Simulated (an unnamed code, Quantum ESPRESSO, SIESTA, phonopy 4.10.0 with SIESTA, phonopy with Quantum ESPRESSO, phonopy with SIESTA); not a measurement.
# BaBe (Pm-3m): what a setting does to phonons from forces, part 2 of 2

Wanted: convergence of finite-displacement phonons of BaBe (Pm-3m).

Quantum ESPRESSO 7.5; DFT PBE, plane waves, GBRV ultrasoft pseudopotentials (first level; the others are named where they enter).

So far, highest optical zone-centre mode (no LO-TO term) (cm⁻¹): step 5 (force constants by phonopy, Quantum ESPRESSO PBE (own cell)) 248; step 10 (force constants by phonopy, shift 0.001 Å) 364; step 13 (from forces to phonons, shift 0.005 Å) 359; step 16 (force constants by phonopy, shift 0.05 Å) 386; step 19 (force constants by phonopy, shift 0.1 Å) 405.

The structure was built from a prototype and need not be the compound's stable phase.

### 21. Displaced cells, shift 0.2 Å

Contents of forces.py:

```python
import os
import numpy as np
from ase.io import read, write
from ase.units import Rydberg
from ase.calculators.siesta import Siesta
from ase.calculators.siesta.parameters import Species
from glob import glob

def calculator(label):
    return Siesta(label='siesta', directory=label, command='mpirun -n 4 siesta < PREFIX.fdf > PREFIX.out', xc='PBE', basis_set='DZ',
                  energy_shift=0.002 * Rydberg, mesh_cutoff=800 * Rydberg, spin='non-polarized', pseudo_path=os.path.abspath('pseudo'), symlink_pseudos=True,
                  species=[Species(symbol=e, basis_set='DZ', pseudopotential=e + '.psml') for e in ['Ba', 'Be']],
                  fdf_arguments={'kgrid.MonkhorstPack': ['10 0 0 0.0', '0 10 0 0.0', '0 0 10 0.0'], 'SCF.DM.Tolerance': 1e-6, 'MaxSCFIterations': 200, 'SCF.MustConverge': True,
                                 'ElectronicTemperature': '0.1 eV', 'SCF.Mixer.Weight': 0.2, 'SCF.Mixer.History': 8, 'Diag.ParallelOverK': True, 'PAO.Polarization.NonPerturbative': True,
                                 'Grid.CellSampling': ['0.5 0.5 0.0', '0.5 0.0 0.5', '0.0 0.5 0.5']})

forces = []
for name in sorted(glob('POSCAR-*')):
    atoms = read(name, format='vasp')
    atoms.calc = calculator(name.replace('POSCAR', 'disp'))
    forces.append(atoms.get_forces())
    print(name, 'energy', round(atoms.get_potential_energy(), 6), 'eV  largest force', round(float(abs(forces[-1]).max()), 5), 'eV/A', flush=True)
np.save('forces.npy', np.array(forces))
```

Contents of POSCAR:

```
Ba Be
 1.0000000000000000
     3.9527833999999999    0.0000000000000000    0.0000000000000000
     0.0000000000000000    3.9527833999999999    0.0000000000000000
     0.0000000000000000    0.0000000000000000    3.9527833999999999
 Ba  Be 
   1   1
Direct
  0.0000000000000000  0.0000000000000000  0.0000000000000000
  0.4999999999999999  0.4999999999999999  0.4999999999999999
```

Contents of displace.py:

```python
import phonopy
from phonopy.interface.calculator import read_crystal_structure, write_supercells_with_displacements

cell, info = read_crystal_structure('POSCAR', interface_mode='vasp')
ph = phonopy.Phonopy(cell, supercell_matrix=[1, 1, 1], primitive_matrix='P')
ph.generate_displacements(distance=0.2)
write_supercells_with_displacements('vasp', ph.supercell, ph.supercells_with_displacements)
ph.save('phonopy_disp.yaml')
print(len(ph.supercells_with_displacements), 'displaced supercells of', len(ph.supercell), 'atoms')
```

On the command line:

```
python displace.py
python forces.py
```

The largest force component is 0.92 eV/Å.

### 22. From forces to phonons, shift 0.2 Å

Contents of phonons.py:

```python
import numpy as np
import phonopy

ph = phonopy.load('phonopy_disp.yaml', produce_fc=False, is_nac=False)
f = np.load('forces.npy')
ph.forces = f - f.mean(axis=1, keepdims=True)
ph.produce_force_constants()
ph.symmetrize_force_constants()
ph.run_qpoints([[0, 0, 0]])
print('THz', np.round(ph.qpoints.frequencies[0], 3))
ph.set_irreps([0, 0, 0], degeneracy_tolerance=0.05)
ph.show_irreps()
```

On the command line:

```
python phonons.py
```

The highest optical mode goes from 248 cm⁻¹ in the first run to 384 cm⁻¹ in the same cell.

### 23. Side by side: Quantum ESPRESSO PBE GBRV ultrasoft 45 (own cell) and SIESTA PBE DZ, shift 0.2 A

Worked out from the results:

- root-mean-square difference: 135.7 cm⁻¹
- largest difference: 135.7 cm⁻¹

Optical modes, paired by symmetry label. Frequencies side by side, by row:

| q (reciprocal lattice) | mode | Quantum ESPRESSO PBE GBRV ultrasoft 45 (own cell) (cm⁻¹) | SIESTA PBE DZ, shift 0.2 A (cm⁻¹) |
| --- | --- | --- | --- |
| 0 0 0 | 4 | 247.9 | 383.6 |
| 0 0 0 | 5 | 247.9 | 383.6 |
| 0 0 0 | 6 | 247.9 | 383.6 |

The largest difference on the solved modes is 135.7 cm⁻¹, 55 % of the first level's highest frequency, on a mode that goes from 248 to 384 cm⁻¹.

### 24. All levels side by side

Results are set side by side.

Optical modes at the zone centre, no LO-TO term. Levels:

```
                                            level  volume (Å³/atom)  highest (cm⁻¹)  median (cm⁻¹)  lowest optical (cm⁻¹)  imaginary modes
Quantum ESPRESSO PBE GBRV ultrasoft 45 (own cell)             30.88           247.9          247.9                  247.9                0
                      SIESTA PBE DZ, shift 0.02 A             30.88           364.6          364.6                  364.6                0
                     SIESTA PBE DZ, shift 0.001 A             30.88           363.8          363.8                  363.8                0
                     SIESTA PBE DZ, shift 0.005 A             30.88           358.8          358.8                  358.8                0
                      SIESTA PBE DZ, shift 0.05 A             30.88           385.6          385.6                  385.6                0
                       SIESTA PBE DZ, shift 0.1 A             30.88           404.6          404.6                  404.6                0
                       SIESTA PBE DZ, shift 0.2 A             30.88           383.6          383.6                  383.6                0
```

The highest mode spans 247.9 to 404.6 cm⁻¹ over the rows.

### 25. Results

| Item | Value |
| --- | --- |
| space group after relaxation | Pm-3m |
| highest and lowest optical mode, Quantum ESPRESSO PBE GBRV ultrasoft 45 (own cell) | 248 and 248 cm⁻¹ |
| highest and lowest optical mode, SIESTA PBE DZ, shift 0.02 A | 365 and 365 cm⁻¹ |
| highest and lowest optical mode, SIESTA PBE DZ, shift 0.001 A | 364 and 364 cm⁻¹ |
| highest and lowest optical mode, SIESTA PBE DZ, shift 0.005 A | 359 and 359 cm⁻¹ |
| highest and lowest optical mode, SIESTA PBE DZ, shift 0.05 A | 386 and 386 cm⁻¹ |
| highest and lowest optical mode, SIESTA PBE DZ, shift 0.1 A | 405 and 405 cm⁻¹ |
| highest and lowest optical mode, SIESTA PBE DZ, shift 0.2 A | 384 and 384 cm⁻¹ |
| highest optical zone-centre mode (no LO-TO term) (first level) | 247.9 cm⁻¹ |

**Reading.** Beside shift 0.02 A, shift 0.001 A holds all modes within the tolerance of 2 cm⁻¹, while shift 0.1 A moves one by 39.9 cm⁻¹. Against the plane-wave reference shift 0.02 A misses by 47 % of its highest frequency (root mean square), an offset that the series doesn't resolve (program, basis, potentials). With Quantum ESPRESSO PBE the optical modes of BaBe at the zone centre lie at 248 cm⁻¹, so it is stable at Γ. No row of the table has an imaginary mode at the zone centre; other wavevectors were not solved. All members share one cell. Only the limit of small shifts gives harmonic frequencies; anharmonic terms grow as the square of the shift, soonest in soft modes. Linewidths and thermal expansion are left out. Spin-orbit coupling is left out, which can matter for the heavy elements here. In a metal the frequencies hang on the k mesh and the smearing, most of all near Kohn anomalies. The structure is a hypothetical one, built on a prototype. The electrons are smeared by 0.1 eV in the forces, which acts like an electron temperature; in a metal or semimetal, modes can move by several per cent with it and with the k mesh.

[Host names and launcher messages were left out of these logs when they were recorded.]

[Logs are printed without paths, hosts, clocks, repeated set-up lines and the standing remarks that a program may print on its own settings, such as how far it seeks lower states.]

[Hosts, paths, dates, database ids (printed as entryN), source tags and the programs' standing remarks are cut or masked in the printed files.]
